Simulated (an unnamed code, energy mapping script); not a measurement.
# Spin model of CrTe in the zinc-blende structure from collinear orders, part 2 of 2

How strongly do the moments of CrTe in the zinc-blende structure couple under PBE+U (2.45 eV)? The plan is to run several orders and fit a Heisenberg model.

PBE with U = 2.45 eV on Cr d, ortho-atomic projectors; plane waves, U on orthogonalised atomic orbitals unless named otherwise, collinear spin, no spin–orbit coupling.

So far. Step 8 (Parallel start in cell C (6 atoms)): The run ends ferromagnetic. For each magnetic atom its energy differs from the parallel run of the first cell by -0.25 meV, an error that one common reference would have brought in. Step 9 (Order 6: uncompensated ++−, cell C of 6 atoms): The run ends ferrimagnetic, 138.13 meV a magnetic atom above the parallel order of its cell (energies taken at zero occupation width, not the printed F).

## (10) Order 7: parallel, cell D of 6 atoms

This run holds the same structure in another cell (b 4.520 → 6.392 Å, c 11.071 → 7.828 Å, α 90.0 → 114.1°, β 90.0 → 106.8°, γ 120.0 → 90.0°).

The input, input.yaml:

```yaml
crystal:
  lattice:
    - [0.0, -3.195802808, -3.195802808]
    - [-6.391605616, 0.0, 0.0]
    - [3.195802808, 6.391605616, -3.195802808]
  atoms:
    - { symbol: Cr, position: [0.666666667, 0.666666667, 0.333333333], spin: 3.0 }
    - { symbol: Cr, position: [0.333333333, 0.333333333, 0.666666667], spin: 3.0 }
    - { symbol: Cr, position: [0.0, 0.0, 0.0], spin: 3.0 }
    - { symbol: Te, position: [0.166666667, 0.416666667, 0.333333333] }
    - { symbol: Te, position: [0.833333333, 0.083333333, 0.666666667] }
    - { symbol: Te, position: [0.5, 0.75, 0.0] }
magnetization:
  spin_polarized: true
kpoints:
  mp_grid: { grid: [9, 9, 9] }
hamiltonian:
  xc: pbe
  hubbard:
    sites:
      - { species: Cr, l: d, u_eff: 2.45 }
      - { site: 0, l: d, u_eff: 2.45, starting_ns: [{ spin: up, occupation_matrix: cr1_major }, { spin: down, occupation_matrix: cr1_minor }] }
      - { site: 1, l: d, u_eff: 2.45, starting_ns: [{ spin: up, occupation_matrix: cr1_major }, { spin: down, occupation_matrix: cr1_minor }] }
      - { site: 2, l: d, u_eff: 2.45, starting_ns: [{ spin: up, occupation_matrix: cr1_major }, { spin: down, occupation_matrix: cr1_minor }] }
    projectors: ortho-atomic
    occupation_matrices:
      cr1_major:
        matrix:
          - [0.971, 0.0, 0.0, 0.0, 0.0]
          - [0.0, 0.881, 0.0, 0.0, 0.0]
          - [0.0, 0.0, 0.881, 0.0, 0.0]
          - [0.0, 0.0, 0.0, 0.971, 0.0]
          - [0.0, 0.0, 0.0, 0.0, 0.881]
      cr1_minor:
        matrix:
          - [0.026, 0.0, 0.0, 0.0, 0.0]
          - [0.0, 0.067, 0.0, 0.0, 0.0]
          - [0.0, 0.0, 0.067, 0.0, 0.0]
          - [0.0, 0.0, 0.0, 0.026, 0.0]
          - [0.0, 0.0, 0.0, 0.0, 0.067]
scf:
  occupations: { method: fermi_dirac, width: 0.03 }
output:
  eigenvalues: true
```

On the command line:

```bash
$ dft run input.yaml --threads 4 --pin off --max-ram 8192MiB --backend cpu --events-out ev --progress --plain --runs-dir out
```

Elapsed: 1.9 min, on 4 threads of Arm Neoverse V2, shared host; peak memory 2.3 GiB; 7.4 min of CPU time.

The run ends ferromagnetic. For each magnetic atom its energy differs from the parallel run of the first cell by 0.33 meV, an error that one common reference would have brought in.

## (11) Order 8: uncompensated ++−, cell D of 6 atoms

This order reverses 6.67 of the 12 neighbours at 4.52 Å, 2.67 of the 6 neighbours at 6.39 Å and 8 of the 24 neighbours at 7.83 Å, counted for an average magnetic atom.

Edit input.yaml of step 10 so:

```diff
@@ -8,3 +8,3 @@
     - { symbol: Cr, position: [0.333333333, 0.333333333, 0.666666667], spin: 3.0 }
-    - { symbol: Cr, position: [0.0, 0.0, 0.0], spin: 3.0 }
+    - { symbol: Cr, position: [0.0, 0.0, 0.0], spin: -3.0 }
     - { symbol: Te, position: [0.166666667, 0.416666667, 0.333333333] }
@@ -23,3 +23,3 @@
       - { site: 1, l: d, u_eff: 2.45, starting_ns: [{ spin: up, occupation_matrix: cr1_major }, { spin: down, occupation_matrix: cr1_minor }] }
-      - { site: 2, l: d, u_eff: 2.45, starting_ns: [{ spin: up, occupation_matrix: cr1_major }, { spin: down, occupation_matrix: cr1_minor }] }
+      - { site: 2, l: d, u_eff: 2.45, starting_ns: [{ spin: up, occupation_matrix: cr1_minor }, { spin: down, occupation_matrix: cr1_major }] }
     projectors: ortho-atomic
```

The job ended after 1.9 min (4 threads; peak memory 2.4 GiB; 7.3 min of CPU time).

The run ends ferrimagnetic, 252.54 meV a magnetic atom above the parallel order of its cell (energies taken at zero occupation width, not the printed F).

## (12) From energies to couplings

Each energy difference is a sum of couplings weighted by the pairs that the order reverses. A few near shells are fitted to the differences by least squares. Energies are those extrapolated to zero occupation width, not the free energies F.

The orders that converged (zero: parallel moments in the same cell):

```tsv
order	atoms	energy (meV a magnetic atom)	moments (μB)	moments kept as typed	opposed neighbours at 4.52, 6.39, 7.83 Å
parallel in cell A	4	0.00	3.89	yes	0, 0, 0
compensated +− in cell A	4	219.07	3.86	yes	6, 6, 12
parallel in cell B	4	0.00	3.89	yes	0, 0, 0
compensated +− in cell B	4	291.31	3.86	yes	8, 0, 16
parallel in cell C	6	0.00	3.89	yes	0, 0, 0
uncompensated ++− in cell C	6	138.13	3.86 to 3.88	yes	4, 4, 12
parallel in cell D	6	0.00	3.89	yes	0, 0, 0
uncompensated ++− in cell D	6	252.54	3.82 to 3.93	yes	6.67, 2.67, 8
```

The Heisenberg fit (each pair counts twice, positive J is ferromagnetic):

```tsv
pair	distance (Å)	neighbours	J (meV)
Cr–Cr	4.52	12	20.1
Cr–Cr	6.39	6	0.0316
Cr–Cr	7.83	24	-0.930
```

Adding the shell at 9.04 Å gives 20, 0.049, -0.95 and -0.043 meV and a mean-field temperature of 1689 K, an exact solve that tests nothing.

The script's first fit left out a shell that the energies need; these couplings, and the temperatures drawn from them, were computed anew from the same energies.

In mean field these couplings order at 1691 K, at q = 0 (the pattern repeats with the chemical cell).

## (13) Monte Carlo

Mean field ignores fluctuations and overstates the ordering temperature, so the model is also sampled. The heat capacity peaks where order sets in.

Classical unit spins with these couplings on 8×8×4 copies of a cell that holds the lowest order (512 spins), heat-bath sweeps, cooled from random directions, 300 sweeps to settle and 900 measured at each temperature.

```tsv
T (K)	order along the lowest pattern	net moment	heat capacity (k_B a spin)
203	0.95	0.95	1.00
377	0.90	0.90	1.01
552	0.84	0.84	1.04
726	0.78	0.78	1.33
901	0.70	0.70	1.53
1075	0.60	0.60	1.59
1162	0.52	0.52	2.14
1250	0.42	0.42	2.03
1337	0.27	0.27	1.72
1511	0.14	0.14	0.70
1686	0.11	0.11	0.49
1860	0.09	0.09	0.31
```

The smoothed heat capacity peaks at 1208 K.

## (14) Results

```yaml
lowest_order_tried: parallel
largest_fitted_value_cr_cr_at_4p52_a: 20.1 meV
ordering_temperature_mean_field: 1691 K
heat_capacity_peak_monte_carlo: 1208 K
```

What this shows: Of the orders tried, CrTe in the zinc-blende structure prefers parallel moments under PBE+U (2.45 eV), and the heat capacity of the fitted model peaks near 1208 K (Monte Carlo, classical spins). The largest fitted coupling is the Cr–Cr pair at 4.52 Å, ferromagnetic at 20 meV, across a ligand at about 109°. The orders also reverse pairs at 9.04 Å, which are not fitted, so the fitted values hold their part too. With 4 differences for 3 couplings the fit misses by 0.29 meV at most, a small part of the spread. In the fitted orders moments change by up to 1.8 % against the parallel run of the same cell, so their size stays put. Every order is gapless on its mesh at this level. In a metal exchange reaches farther, and a short model of fixed moments is less apt. Monte Carlo puts the peak at 0.71 of the mean-field temperature, since mean field leaves out fluctuations. In tests on simple cubic and body-centred models such peaks lay 5 to 6 % under the bulk value. The parallel order holds 4 μB a magnetic atom, spin 2; the common factor (S+1)/S would raise the classical 1208 K to 1811 K, a correction that often overshoots. The cell was built from a prototype and relaxed; a distortion that needs a larger cell, or another structure that the compound may prefer, is not captured.

[Logs and program files are shortened in this print: banners, set-up blocks, solver, clock and traceback lines can be left out without a mark of their own.]

[Logs are printed without paths, hosts, clocks, repeated set-up lines and the standing remarks that a program may print on its own settings, such as how far it seeks lower states.]

[Hosts, paths, dates, database ids (printed as entryN), source tags and the programs' standing remarks are cut or masked in the printed files.]

[Where a cell is said to come from a database of computed structures, the database is the Materials Project.]
